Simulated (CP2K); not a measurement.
# Core excitations of carboxyacetonitrile, part 3 of 3

Where do the core excitations of carboxyacetonitrile lie (C K edge), and which settings decide that?

CP2K 2026.2; core excitations of carboxyacetonitrile by linear-response TDDFT with core-valence separation.

So far. Step 6 (Another basis, C K edge): Against PBEh(45%) in aug-cc-pVDZ, the leading lines move by -0.28 eV (C2, to 282.24), -0.27 eV (C3, to 285.00) and -0.22 eV (C4, to 283.50); the strength of C2's goes from 0.0535 to 0.0563. Step 7 (Full TDDFT, C K edge): Against PBEh(45%) in aug-cc-pVDZ, the leading lines stay where they were.

## (8) Another input, C K edge

Level of this step: core excitations by linear-response TDDFT with core-valence separation, all-electron GAPW, PBEh(45%) (CP2K).

In this try the input is made faulty on purpose, to show what that does.

Contents of run.inp:

```
&GLOBAL
  PROJECT mol
  RUN_TYPE ENERGY
  PRINT_LEVEL LOW
  PREFERRED_DIAG_LIBRARY SCALAPACK
&END GLOBAL
&FORCE_EVAL
  &DFT
    BASIS_SET_FILE_NAME EMSL_BASIS_SETS
    POTENTIAL_FILE_NAME POTENTIAL
    AUTO_BASIS RI_XAS MEDIUM
    CHARGE 0
    &MGRID
      CUTOFF 300
      REL_CUTOFF 50
      NGRIDS 5
    &END MGRID
    &QS
      METHOD GAPW
    &END QS
    &POISSON
      PERIODIC NONE
      PSOLVER WAVELET
    &END POISSON
    &SCF
      SCF_GUESS ATOMIC
      EPS_SCF 1.0E-07
      MAX_SCF 3
    &END SCF
    &XC
      &XC_FUNCTIONAL
        &HYB_GGA_XC_PBEH
          _BETA 0.45
        &END HYB_GGA_XC_PBEH
      &END XC_FUNCTIONAL
      &HF
        FRACTION 0.45
        &MEMORY
          MAX_MEMORY 4800
        &END MEMORY
      &END HF
    &END XC
    &XAS_TDP
      &DONOR_STATES
        DEFINE_EXCITED BY_INDEX
        ATOM_LIST 2 3 4
        STATE_TYPES 1s 1s 1s
        N_SEARCH 6
        LOCALIZE
      &END DONOR_STATES
      TAMM_DANCOFF T
      N_EXCITED 30
      GRID C 150 200
      &KERNEL
        RI_REGION 3
        &XC_FUNCTIONAL
          &HYB_GGA_XC_PBEH
            _BETA 0.45
          &END HYB_GGA_XC_PBEH
        &END XC_FUNCTIONAL
        &EXACT_EXCHANGE
          FRACTION 0.45
        &END EXACT_EXCHANGE
      &END KERNEL
    &END XAS_TDP
    &LOCALIZE
    &END LOCALIZE
  &END DFT
  &SUBSYS
    &CELL
      ABC 13 13 13
      PERIODIC NONE
    &END CELL
    &TOPOLOGY
      &CENTER_COORDINATES
      &END CENTER_COORDINATES
    &END TOPOLOGY
    &COORD
      N    -2.276177    1.271187    1.204081
      C    -1.546331    0.667496    0.530764
      C    -0.643595   -0.094811   -0.317355
      C     0.803280   -0.039231    0.160678
      O     1.224820    0.561731    1.123183
      O     1.584895   -0.782987   -0.670203
      H    -0.958289   -1.148727   -0.358258
      H    -0.686204    0.276028   -1.352838
      H     2.497601   -0.710686   -0.320051
    &END COORD
    &KIND N
      BASIS_SET aug-cc-pVDZ
      POTENTIAL ALL
    &END KIND
    &KIND C
      BASIS_SET aug-cc-pVDZ
      POTENTIAL ALL
    &END KIND
    &KIND O
      BASIS_SET aug-cc-pVDZ
      POTENTIAL ALL
    &END KIND
    &KIND H
      BASIS_SET aug-cc-pVDZ
      POTENTIAL ALL
    &END KIND
  &END SUBSYS
&END FORCE_EVAL
```

Launch:

```console
OMP_NUM_THREADS=2 cp2k.psmp -i run.inp -o run.out
```

Numbers of over 12 decimals in the logs are rounded to 6 here.

Output:

```text
[banner, memory and clock lines left out]
 [... set-up lines ...]
 [... banner ...]
 TOTAL NUMBERS AND MAXIMUM NUMBERS
  Total number of            - Atomic kinds:                                   4
                             - Atoms:                                          9
                             - Shell sets:                                    63
                             - Shells:                                        69
                             - Primitive Cartesian functions:                123
                             - Cartesian basis functions:                    177
                             - Spherical basis functions:                    165
  Maximum angular momentum of the orbital basis functions:                     2
 SCF PARAMETERS         Density guess:                                    ATOMIC
                        max_scf:                                               3
                        max_scf_history:                                       0
                        max_diis:                                              4
                        eps_scf:                                        1.00E-07
                        eps_scf_history:                                0.00E+00
                        eps_diis:                                       1.00E-01
                        eps_eigval:                                     1.00E-05
                        level_shift [a.u.]:                             0.000000
                        Mixing method:                           DIRECT_P_MIXING
                        No outer SCF
 Extrapolation method: initial_guess
 Number of electrons:                                                         44
 Number of occupied orbitals:                                                 22
 Number of molecular orbitals:                                                22
 Number of orbital functions:                                                165
 Number of independent orbital functions:                                    165
 SCF WAVEFUNCTION OPTIMIZATION
  Step     Update method      Time    Convergence         Total energy    Change
     1 P_Mix/Diag. 0.40E+00   10.1     0.73473046      -322.3144137154 -3.22E+02
     2 P_Mix/Diag. 0.40E+00    2.4     0.54376731      -321.6082475002  7.06E-01
     3 P_Mix/Diag. 0.40E+00    2.3     0.28506999      -321.3008007289  3.07E-01
  Leaving inner SCF loop after reaching     3 steps.
  Electronic density on regular grids:        -32.9200374419       11.0799625581
  Core density on regular grids:               44.0000000000       -0.0000000000
  Hard and soft densities (Lebedev):         -212.4900688185     -201.4101058571
  Total Rho_soft + Rho1_hard - Rho1_soft      -44.0000004033
  Total charge density (r-space):              -0.0000004033
  Total Rho_soft + Rho0_soft (g-space):        -0.0000004770
  Overlap energy of the core charge distribution:               2.76754e-05
  Self energy of the core charge distribution:               -285.189479
  Core Hamiltonian energy:                                    -41.915464
  Hartree energy:                                              96.444600
  Exchange-correlation energy:                                 -9.523974
  Hartree-Fock Exchange energy:                               -17.658186
  GAPW| Exc from hard and soft atomic rho1:                   -13.612332
  GAPW| local Eh = 1 center integrals:                        -49.845994
  Total energy:                                              -321.300801
 *******************************************************************************
 *   ___                                                                       *
 *  /   \                                                                      *
 * [ABORT]                                                                     *
 *  \___/     SCF run NOT converged. To continue the calculation regardless,   *
 *    |             please set the keyword IGNORE_CONVERGENCE_FAILURE.         *
 *  O/|                                                                        *
 * /| |                                                                        *
 * / \                                                            qs_scf.F:702 *
 *******************************************************************************
```

It took 17 s on 2 threads of Arm Neoverse V2, shared host; peak memory 1.5 GiB.

The run stopped without converging, so none of its numbers is a property of the system.

The fault put into the input: the SCF is cut at three steps.

## (9) The C K edge level by level

```tsv
level	exact exchange (%)	C2 (eV)	C3 (eV)	C4 (eV)
PBEh(45%)	45	282.52	285.27*	283.72
PBEh(60%)	60	286.38	289.88*	287.29
PBEh(45%) + GW2X	45	289.22	291.57*	290.48
```

Leading lines; a star marks one with a weaker line over the strength cut below it.

## (10) Outcome

```yaml
c_1s_ionisation_energy_pbeh_45_gw2x: C2 294.26, C3 294.58 and C4 297.66 eV
c_k_edge_leading_lines_pbeh_45_gw2x: C2 289.22 eV, C3 291.57 eV and C4 290.48 eV
```

At the C K edge the leading line of C2 moves from 282.5 eV (PBEh(45%)) to 286.4 eV (PBEh(60%)); with GW2X it lies at 289.2 eV (PBEh(45%)). At PBEh(45%) + GW2X the leading lines run from C2 (bonded to C and N) to C3 (bonded to 2 C and 2 H) over 2.35 eV. Lines are vertical, at one geometry, with no vibrational structure. GW2X ionisation energies and lines can be off by 1 to 2 eV either way, and a good line position may hide errors that cancel. These values hold no scalar relativity, about 0.1 eV for C 1s. Rydberg lines, and the discretised continuum above threshold, depend on the basis and the box.

[Banner, clock and machine lines of the logs are left out without a mark of their own.]

[Logs are printed without paths, hosts, clocks, repeated set-up lines and the standing remarks that a program may print on its own settings, such as how far it seeks lower states.]

[Hosts, paths, dates, database ids (printed as entryN), source tags and the programs' standing remarks are cut or masked in the printed files.]
